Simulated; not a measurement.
## Cl on Pt(111): change of the work function

Wanted: Δφ(θ) for Cl/Pt(111), starting from the fcc site.

Method: plane-wave DFT, PBE, built-in PAW (set soft_1); PAW set soft_1.

Report form: the programs' logs are mostly left out.

## (1) Set-up

The cell holds 4 atoms: 4 Pt. Cell: a = 2.772 Å, b = 2.772 Å, c = 24.790 Å, α = 90.0°, β = 90.0°, γ = 60.0°. Vacuum lies along c.

## (2) The clean slab

The bare slab comes first, as the zero from which every change is counted. The two lowest layers are held at bulk places and the upper ones relax. The dipole correction removes the false field that a one-sided slab makes across the periodic vacuum, so each face gets a flat vacuum level of its own.

Input file input.yaml:

```yaml
crystal:
  lattice:
    - [2.7718585823, 0.0, 0.0]
    - [1.3859292911, 2.4004999479, 0.0]
    - [0.0, 0.0, 24.7896391657]
  atoms:
    - { symbol: Pt, position: [0.0, 0.0, 0.3630549013] }
    - { symbol: Pt, position: [0.3333333333, 0.3333333333, 0.4543516338] }
    - { symbol: Pt, position: [0.6666666667, 0.6666666667, 0.5456483662] }
    - { symbol: Pt, position: [0.0, 0.0, 0.6369450987] }
kpoints:
  mp_grid: { grid: [12, 12, 1] }
hamiltonian:
  xc: pbe
  pseudopotentials: { kind: paw, paw: { folder: soft_1 } }
scf:
  occupations: { method: fermi_dirac, width: 0.1 }
  convergence: { dr2_threshold: 1.0e-08 }
efield:
  axis: 3
  dipole_correction: true
  ramp_position: 0.97
  ramp_width: 0.06
relax:
  f_tol: 0.02
  max_steps: 60
  constraints: [{ sites: [0, 1] }]
output:
  write_potential: true
  write_density: true
  volumetric_format: npy
```

Run with:

```console
$ dft run input.yaml --threads 4 --pin off --max-ram 16384MiB --backend cpu --events-out ev --progress --plain --runs-dir out
```

The job ended after 18 s (4 threads of Arm Neoverse V1, shared host; peak memory 0.48 GiB; 70 s of CPU time).

Relaxation path:

```csv
step,energy less that of the first step (eV),largest force component (eV/Å)
1,0.0000,0.4865
2,-0.0111,0.3318
3,-0.0222,0.0715
4,-0.0226,0.0003
```

Forces are held to the 6 operations that the run works with; a distortion that breaks them can't arise in this run.

The atoms that moved most (Å):

```csv
atom,dx,dy,dz,length
Pt4,0.000,0.000,0.115,0.115
Pt3,0.000,0.000,0.043,0.043
```

The relaxed structure:

```xyz
4
Lattice="2.7719 0.0000 0.0000 1.3859 2.4005 0.0000 0.0000 0.0000 24.7896" Properties=species:S:1:pos:R:3
Pt    0.0000    0.0000    9.0000
Pt    1.3859    0.8002   11.2632
Pt    2.7719    1.6003   13.5697
Pt    0.0000    0.0000   15.9049
```

This step gave:

- energy at zero smearing: -50097.6712 eV
- work function, upper face: 5.704 eV
- work function, lower face: 5.672 eV
- dipole along the normal: -0.001156 e·Å
- step between the vacuum levels: 0.03144 eV

Running mean over 2.263 Å of the planar mean; the ramp of the sawtooth is left out. The electron's electrostatic potential energy less the Fermi level by z:

z (Å), electron's electrostatic potential energy less the Fermi level (eV) and a bar from the least value:
```
      3.5        5.7 ##############################
      4.0        5.7 ##############################
      4.5        5.7 ##############################
      5.0        5.7 ##############################
      5.5        5.7 ##############################
      6.0        5.6 ##############################
      6.5        5.4 ##############################
      7.0        4.6 ############################
      7.5        1.2 ######################
      8.0       -4.9 ############
      8.5       -9.8 ####
      9.0      -11.5 #
      9.5      -11.8 
     10.0      -12.0 
     10.5      -12.0 
     11.0      -12.1 
     11.5      -12.0 
     12.0      -11.7 #
     12.5      -11.6 #
     13.0      -11.8 
     13.5      -12.0 
     14.0      -11.7 #
     14.5      -11.1 ##
     15.0      -11.1 ##
     15.5      -11.4 #
     16.0      -11.2 #
     16.5       -9.1 #####
     17.0       -3.6 ##############
     17.5        2.2 ########################
     18.0        4.9 #############################
     18.5        5.5 ##############################
     19.0        5.7 ##############################
     19.5        5.7 ##############################
     20.0        5.7 ##############################
     20.5        5.7 ##############################
     21.0        5.7 ##############################
     21.5        5.7 ##############################
```

The relaxation took 4 steps and lowered the energy by 0.023 eV; the largest force on the free atoms ends at 3.4e-4 eV/Å.

The work function of the upper face is 5.70 eV.

## (3) Adsorbate added, k-mesh 4×4×1, coverage 0.111 ML

System of this step: Cl/Pt(111). The cell holds 37 atoms: 36 Pt and 1 Cl. Its edges and angles: a = 8.316 Å, b = 8.316 Å, c = 26.762 Å, α = 90.0°, β = 90.0°, γ = 60.0°. Vacuum lies along c.

The clean slab as it ended is repeated in the plane and the adsorbate is set on one face; the cell's size fixes the coverage, and the k-mesh shrinks with it to keep the sampling density about even. Adsorbate and upper layers relax, since the dipole depends on the height.

Input file input.yaml:

```yaml
crystal:
  lattice:
    - [8.3155757468, 1.0e-10, 0.0]
    - [4.1577878733, 7.2014998438, 0.0]
    - [0.0, 0.0, 26.7618687908]
  atoms:
    - { symbol: Pt, position: [0.0, 0.0, 0.3362993844] }
    - { symbol: Pt, position: [0.1111111111, 0.1111111111, 0.4208679575] }
    - { symbol: Pt, position: [0.2222222222, 0.2222222222, 0.507053269] }
    - { symbol: Pt, position: [0.0, 0.0, 0.5943123891] }
    - { symbol: Pt, position: [0.0, 0.3333333333, 0.3362993844] }
    - { symbol: Pt, position: [0.1111111111, 0.4444444444, 0.4208679575] }
    - { symbol: Pt, position: [0.2222222222, 0.5555555556, 0.507053269] }
    - { symbol: Pt, position: [0.0, 0.3333333333, 0.5943123891] }
    - { symbol: Pt, position: [0.0, 0.6666666667, 0.3362993844] }
    - { symbol: Pt, position: [0.1111111111, 0.7777777778, 0.4208679575] }
    - { symbol: Pt, position: [0.2222222222, 0.8888888889, 0.507053269] }
    - { symbol: Pt, position: [0.0, 0.6666666667, 0.5943123891] }
    - { symbol: Pt, position: [0.3333333333, 0.0, 0.3362993844] }
    - { symbol: Pt, position: [0.4444444444, 0.1111111111, 0.4208679575] }
    - { symbol: Pt, position: [0.5555555556, 0.2222222222, 0.507053269] }
    - { symbol: Pt, position: [0.3333333333, 0.0, 0.5943123891] }
    - { symbol: Pt, position: [0.3333333333, 0.3333333333, 0.3362993844] }
    - { symbol: Pt, position: [0.4444444444, 0.4444444444, 0.4208679575] }
    - { symbol: Pt, position: [0.5555555556, 0.5555555556, 0.507053269] }
    - { symbol: Pt, position: [0.3333333333, 0.3333333333, 0.5943123891] }
    - { symbol: Pt, position: [0.3333333333, 0.6666666667, 0.3362993844] }
    - { symbol: Pt, position: [0.4444444444, 0.7777777778, 0.4208679575] }
    - { symbol: Pt, position: [0.5555555556, 0.8888888889, 0.507053269] }
    - { symbol: Pt, position: [0.3333333333, 0.6666666667, 0.5943123891] }
    - { symbol: Pt, position: [0.6666666667, 0.0, 0.3362993844] }
    - { symbol: Pt, position: [0.7777777778, 0.1111111111, 0.4208679575] }
    - { symbol: Pt, position: [0.8888888889, 0.2222222222, 0.507053269] }
    - { symbol: Pt, position: [0.6666666667, 0.0, 0.5943123891] }
    - { symbol: Pt, position: [0.6666666667, 0.3333333333, 0.3362993844] }
    - { symbol: Pt, position: [0.7777777778, 0.4444444444, 0.4208679575] }
    - { symbol: Pt, position: [0.8888888889, 0.5555555556, 0.507053269] }
    - { symbol: Pt, position: [0.6666666667, 0.3333333333, 0.5943123891] }
    - { symbol: Pt, position: [0.6666666667, 0.6666666667, 0.3362993844] }
    - { symbol: Pt, position: [0.7777777778, 0.7777777778, 0.4208679575] }
    - { symbol: Pt, position: [0.8888888889, 0.8888888889, 0.507053269] }
    - { symbol: Pt, position: [0.6666666667, 0.6666666667, 0.5943123891] }
    - { symbol: Cl, position: [0.1111111111, 0.1111111111, 0.6637006156] }
kpoints:
  mp_grid: { grid: [4, 4, 1] }
hamiltonian:
  xc: pbe
  pseudopotentials: { kind: paw, paw: { folder: soft_1 } }
scf:
  occupations: { method: fermi_dirac, width: 0.1 }
  convergence: { dr2_threshold: 1.0e-08 }
efield:
  axis: 3
  dipole_correction: true
  ramp_position: 0.97
  ramp_width: 0.06
relax:
  f_tol: 0.02
  max_steps: 60
  constraints:
    - { sites: [0, 1, 4, 5, 8, 9, 12, 13, 16, 17, 20, 21, 24, 25, 28, 29, 32, 33] }
output:
  write_potential: true
  write_density: true
  volumetric_format: npy
```

Run time: 14 min. Hardware: 4 threads; peak memory 10 GiB.

This run has no spin polarisation although its electron count is odd.

Step by step:

```csv
step,energy less that of the first step (eV),largest force component (eV/Å)
1,0.0000,1.2357
2,-0.1063,0.4986
3,-0.1756,0.1014
4,-0.1767,0.0621
5,-0.1772,0.0082
```

Forces are held to the 6 operations that the run works with; a distortion that breaks them can't arise in this run.

The atoms that moved most (Å):

```csv
atom,dx,dy,dz,length
Pt16,0.065,-0.037,0.008,0.075
Pt8,0.000,0.075,0.008,0.075
Pt4,-0.065,-0.037,0.008,0.075
Pt35,0.011,0.007,0.032,0.035
Pt31,0.000,-0.013,0.032,0.035
Pt23,-0.011,0.007,0.032,0.035
Pt24,0.000,-0.021,-0.024,0.032
Pt20,0.018,0.011,-0.024,0.032
```

Final coordinates:

```xyz
37
Lattice="8.3156 0.0000 0.0000 4.1578 7.2015 0.0000 0.0000 0.0000 26.7619" Properties=species:S:1:pos:R:3
Pt    0.0000    0.0000    9.0000
Pt    1.3859    0.8002   11.2632
Pt    2.7697    1.5991   13.5634
Pt   -0.0648   -0.0374   15.9133
Pt    1.3859    2.4005    9.0000
Pt    2.7719    3.2007   11.2632
Pt    4.1539    4.0031   13.5560
Pt    1.3859    2.4754   15.9133
Pt    2.7719    4.8010    9.0000
Pt    4.1578    5.6012   11.2632
Pt    5.5437    6.4038   13.5634
Pt    2.7758    4.7987   15.9296
Pt    2.7719    0.0000    9.0000
Pt    4.1578    0.8002   11.2632
Pt    5.5437    1.5958   13.5560
Pt    2.8367   -0.0374   15.9133
Pt    4.1578    2.4005    9.0000
Pt    5.5437    3.2007   11.2632
Pt    6.9336    4.0031   13.5560
Pt    4.1762    2.4111   15.8812
Pt    5.5437    4.8010    9.0000
Pt    6.9296    5.6012   11.2632
Pt    8.3042    6.4079   13.6019
Pt    5.5437    4.7798   15.8812
Pt    5.5437    0.0000    9.0000
Pt    6.9296    0.8002   11.2632
Pt    8.3177    1.5991   13.5634
Pt    5.5437    0.0046   15.9296
Pt    6.9296    2.4005    9.0000
Pt    8.3156    3.2007   11.2632
Pt    9.7015    3.9877   13.6019
Pt    6.9113    2.4111   15.8812
Pt    8.3156    4.8010    9.0000
Pt    9.7015    5.6012   11.2632
Pt   11.0989    6.4079   13.6019
Pt    8.3116    4.7987   15.9296
Cl    1.3859    0.8002   17.7890
```

Numbers from this step:

```yaml
energy_at_zero_smearing: -451959.5167 eV
work_function_upper_face: 5.498 eV
work_function_lower_face: 5.677 eV
dipole_along_the_normal: 0.05930 e·Å
step_between_the_vacuum_levels: -0.1792 eV
```

Running mean over 2.263 Å of the planar mean; the ramp of the sawtooth is left out. Electron's electrostatic potential energy less the Fermi level against z:

```csv
z (Å),electron's electrostatic potential energy less the Fermi level (eV)
4,5.68
5,5.67
6,5.62
7,4.61
8,-4.87
9,-11.5
10,-12.0
11,-12.1
12,-11.7
13,-11.8
14,-11.7
15,-11.1
16,-11.4
17,-4.60
18,3.71
19,4.99
20,5.47
21,5.50
22,5.50
23,5.50
```

The relaxation took 5 steps and lowered the energy by 0.18 eV; the largest force on the free atoms ends at 0.0082 eV/Å.

The covered face has 5.50 eV, -0.21 eV against the clean one; the bare back face has moved by +0.01 eV, a measure of how thin the slab is.

## (4) Adsorbate added, k-mesh 6×6×1, coverage 0.25 ML

System of this step: Cl/Pt(111). The cell holds 17 atoms: 16 Pt and 1 Cl. Cell: a = 5.544 Å, b = 5.544 Å, c = 26.762 Å, α = 90.0°, β = 90.0°, γ = 60.0°. Vacuum lies along c.

Another coverage, to see how the dipoles act on each other as their distance changes.

Input file input.yaml:

```yaml
crystal:
  lattice:
    - [5.5437171645, 1.0e-10, 0.0]
    - [2.7718585822, 4.8009998959, 0.0]
    - [0.0, 0.0, 26.7618687908]
  atoms:
    - { symbol: Pt, position: [0.0, 0.0, 0.3362993844] }
    - { symbol: Pt, position: [0.1666666667, 0.1666666667, 0.4208679575] }
    - { symbol: Pt, position: [0.3333333333, 0.3333333333, 0.507053269] }
    - { symbol: Pt, position: [0.0, 0.0, 0.5943123891] }
    - { symbol: Pt, position: [0.0, 0.5, 0.3362993844] }
    - { symbol: Pt, position: [0.1666666667, 0.6666666667, 0.4208679575] }
    - { symbol: Pt, position: [0.3333333333, 0.8333333333, 0.507053269] }
    - { symbol: Pt, position: [0.0, 0.5, 0.5943123891] }
    - { symbol: Pt, position: [0.5, 0.0, 0.3362993844] }
    - { symbol: Pt, position: [0.6666666667, 0.1666666667, 0.4208679575] }
    - { symbol: Pt, position: [0.8333333333, 0.3333333333, 0.507053269] }
    - { symbol: Pt, position: [0.5, 0.0, 0.5943123891] }
    - { symbol: Pt, position: [0.5, 0.5, 0.3362993844] }
    - { symbol: Pt, position: [0.6666666667, 0.6666666667, 0.4208679575] }
    - { symbol: Pt, position: [0.8333333333, 0.8333333333, 0.507053269] }
    - { symbol: Pt, position: [0.5, 0.5, 0.5943123891] }
    - { symbol: Cl, position: [0.1666666667, 0.1666666667, 0.6637006156] }
kpoints:
  mp_grid: { grid: [6, 6, 1] }
hamiltonian:
  xc: pbe
  pseudopotentials: { kind: paw, paw: { folder: soft_1 } }
scf:
  occupations: { method: fermi_dirac, width: 0.1 }
  convergence: { dr2_threshold: 1.0e-08 }
efield:
  axis: 3
  dipole_correction: true
  ramp_position: 0.97
  ramp_width: 0.06
relax:
  f_tol: 0.02
  max_steps: 60
  constraints: [{ sites: [0, 1, 4, 5, 8, 9, 12, 13] }]
output:
  dos: { projected: true, e_range: [-8, 4] }
  write_potential: true
  write_density: true
  volumetric_format: npy
  elf: true
```

Elapsed: 3 min, on 4 threads; peak memory 3 GiB; 12 min of CPU time.

Relaxation path:

```csv
step,energy less that of the first step (eV),largest force component (eV/Å)
1,0.0000,0.9580
2,-0.0941,0.6956
3,-0.1424,0.1639
4,-0.1457,0.0406
5,-0.1459,0.0061
```

The run keeps the 6 symmetry operations that it works with, so distortions that break them were not tested.

The atoms that moved most (Å):

```csv
atom,dx,dy,dz,length
Cl17,0.000,0.000,0.120,0.120
Pt15,0.000,0.000,0.112,0.112
Pt16,0.000,0.000,-0.072,0.072
Pt4,-0.023,-0.013,0.032,0.042
Pt12,0.023,-0.013,0.032,0.042
Pt8,0.000,0.027,0.032,0.042
Pt3,-0.004,-0.002,-0.023,0.024
Pt11,0.004,-0.002,-0.023,0.024
```

The relaxed structure:

```xyz
17
Lattice="5.5437 0.0000 0.0000 2.7719 4.8010 0.0000 0.0000 0.0000 26.7619" Properties=species:S:1:pos:R:3
Pt    0.0000    0.0000    9.0000
Pt    1.3859    0.8002   11.2632
Pt    2.7676    1.5978   13.5465
Pt   -0.0232   -0.0134   15.9369
Pt    1.3859    2.4005    9.0000
Pt    2.7719    3.2007   11.2632
Pt    4.1578    4.0058   13.5465
Pt    1.3859    2.4273   15.9369
Pt    2.7719    0.0000    9.0000
Pt    4.1578    0.8002   11.2632
Pt    5.5480    1.5978   13.5465
Pt    2.7950   -0.0134   15.9369
Pt    4.1578    2.4005    9.0000
Pt    5.5437    3.2007   11.2632
Pt    6.9296    4.0008   13.6819
Pt    4.1578    2.4005   15.8331
Cl    1.3859    0.8002   17.8814
```

Numbers from this step:

```
energy at zero smearing        : -201471.0855 eV
work function, upper face      : 5.395 eV
work function, lower face      : 5.699 eV
dipole along the normal        : 0.04465 e·Å
step between the vacuum levels : -0.3036 eV
```

The density of states has structure finer than the step of the table below, so its rows give means over 0.25 eV, whole bins alone (the curve runs from -8 to 1.98 eV). Peaks (eV: height): -4.630: 77.6, -4.540: 50.6, -3.160: 70.3, -2.950: 42.7, -2.560: 44.6, -2.260: 55.1, -2.200: 50.4.

Table of density of states by energy, zero at the Fermi level; means over each step:

```csv
energy (eV),density of states (states/eV a cell)
-7.75,2.05
-7.50,2.68
-7.25,2.57
-7.00,7.08
-6.75,5.42
-6.50,14.4
-6.25,16.8
-6.00,20.2
-5.75,25.0
-5.50,21.0
-5.25,18.1
-5.00,17.0
-4.75,20.1
-4.50,32.6
-4.25,19.9
-4.00,22.4
-3.75,26.3
-3.50,27.2
-3.25,35.8
-3.00,35.3
-2.75,20.9
-2.50,20.3
-2.25,28.3
-2.00,25.1
-1.75,21.1
-1.50,19.9
-1.25,25.6
-1.00,28.3
-0.75,19.9
-0.50,26.5
-0.25,31.2
0.00,31.3
0.25,17.1
0.50,10.4
0.75,5.88
1.00,5.92
1.25,3.32
1.50,4.92
1.75,5.07
```

Projected DOS per atom over height of the atomic layer and energy from the Fermi level. Layers: Pt4 Pt4 Pt4 Pt4 Cl from below.

Ten even steps from '_' (0.06 states/eV) to '@' (2.66 states/eV), each cell a mean:
```
__________
__________
..____..__
::::::::..
**####**::
**====++__
**++==**..
**--==**__
**--==**..
++====++..
##====++..
@@######..
++****++..
--++**--==
====++==@@
--==--====
--++==--::
--**++--::
..====::::
__........
__________
__________
```
Columns: height of the atomic layer (Å) from 9 to 17.9 (not evenly spaced); rows upwards: energy from the Fermi level (eV) from -7.96 to 1.95.

Valence density in the ca plane at fractional y = 0.167, with atoms of Pt and Cl within 0.2 Å of it. It is the smooth field of the valence electrons, not physical close to the nuclei.

Ten steps, logarithmic in the rise over the least value, from '0' (0 e/Å³) to '9' (10 e/Å³), each cell a mean:
```
66432333322456532346643222210000000000000000
66432333322456532346642111000000000000000000
44333466533345432244432100000000000000000000
33334799753233322223321100000000000000000000
22235899863222221222221000000000000000000000
33235899853223221223321000000000000000000000
44333678643334322234432100000000000000000000
55432344332455532345542100000000000000000000
66432233322466543356643211100000000000000000
55433344433455532345543333320000000000000000
43333678643344322233333455531000000000000000
33235899853233221122223555642000000000000000
22235899863222221122224554652100000000000000
33334799753233322223333556542000000000000000
54333466533344432234433345421000000000000000
```
Columns run along c (16.0 Å, from fractional 0.33 to 0.93 of the cell), rows up along a (5.5 Å). Atoms in or near the plane, at fractional coordinates: Pt at (0.42, 0.17), Pt at (0.42, 0.67), Cl at (0.67, 0.17).

Electrostatic potential energy in the ca plane at fractional y = 0.167, with atoms of Pt and Cl within 0.2 Å of it. With pseudopotentials it is smooth inside the atoms' cores, unlike the true potential.

Values in eV, 8 rows by 16 columns, each cell a mean:
```
-20   4   2   5 -16  -8  -3 -18   6   8  10  10  10  10  10  10
 -3   0 -30  -4  -3   1   3  -3   8  10  10  10  10  10  10  10
  5 -11 -47 -19   6   7   7   6   9  10  10  10  10  10  10  10
 -3  -1 -33  -6  -1   2   3  -2   8  10  10  10  10  10  10  10
-20   4   2   5 -16  -8  -3 -18   6   8  10  10  10  10  10  10
 -3   0 -30  -4  -3   1   4  -2  -4 -13   8  10  10  10  10  10
  5 -11 -47 -19   5   7   7   5 -19 -34   6  10  10  10  10  10
 -3  -1 -33  -6  -1   2   4  -2  -6 -15   8  10  10  10  10  10
```
Columns run along c (16.0 Å, from fractional 0.33 to 0.93 of the cell; values clipped at the 3rd and 97th percentile), rows up along a (5.5 Å). Atoms in or near the plane, at fractional coordinates: Pt at (0.42, 0.17), Pt at (0.42, 0.67), Cl at (0.67, 0.17).

ELF in the ca plane at fractional y = 0.167, with atoms of Pt and Cl within 0.2 Å of it. It is the smooth field of the valence electrons, not physical close to the nuclei.

Ten even steps from '0' (0.00) to '9' (0.87), each cell a mean:
```
44322233222344422334432357764200000000000000
44322233222344422334442112321000000000000000
33322344432333322233332100000000000000000000
32223566532222221223332100000000000000000000
32223666642222211123332100000000000000000000
32223566642222211123332100000000000000000000
33223455532233322223332100000000000000000000
44322233322344322234442111110000000000000000
44322233222355432334542235542100000000000000
44322333322344322234432589985210000000000000
32223455532233322223224899997410000000000000
32223666642222221122225866998520000000000000
32223666642222211122226854898520000000000000
32223566532222221222225888998410000000000000
33322344432333322233323699996310000000000000
```
Columns run along c (16.0 Å, from fractional 0.33 to 0.93 of the cell), rows up along a (5.5 Å). Atoms in or near the plane, at fractional coordinates: Pt at (0.42, 0.17), Pt at (0.42, 0.67), Cl at (0.67, 0.17).

The relaxation took 5 steps and lowered the energy by 0.15 eV; the largest force on the free atoms ends at 0.0061 eV/Å.

By hand: a sheet of dipoles makes a step −p/(ε₀A) in the electron's potential. With e/ε₀ = 180.95 V·Å, p = 0.04465 e·Å and A = 26.62 Å², that is −180.95 × (0.04465) / 26.62 = -0.304 eV, and the two vacuum levels of the run differ by -0.304 eV.

The covered face has 5.40 eV, -0.31 eV against the clean one; the bare back face has moved by +0.03 eV, a measure of how thin the slab is.

(Continued in part 2 of 2.)

[Logs are printed without paths, hosts, clocks, repeated set-up lines and the standing remarks that a program may print on its own settings, such as how far it seeks lower states.]

[Hosts, paths, dates, database ids (printed as entryN), source tags and the programs' standing remarks are cut or masked in the printed files.]

[Maps of the electrostatic potential energy from the program leave out the sawtooth potential of an applied field or a dipole correction, so their vacuum need not be flat; planar profiles and work functions include it.]

[The density of states shown here was stored with 400 of the rows of the run's finer table, so its peaks can read low, often by over a quarter, or be missed, and its means over a window can be off by a tenth or more.]
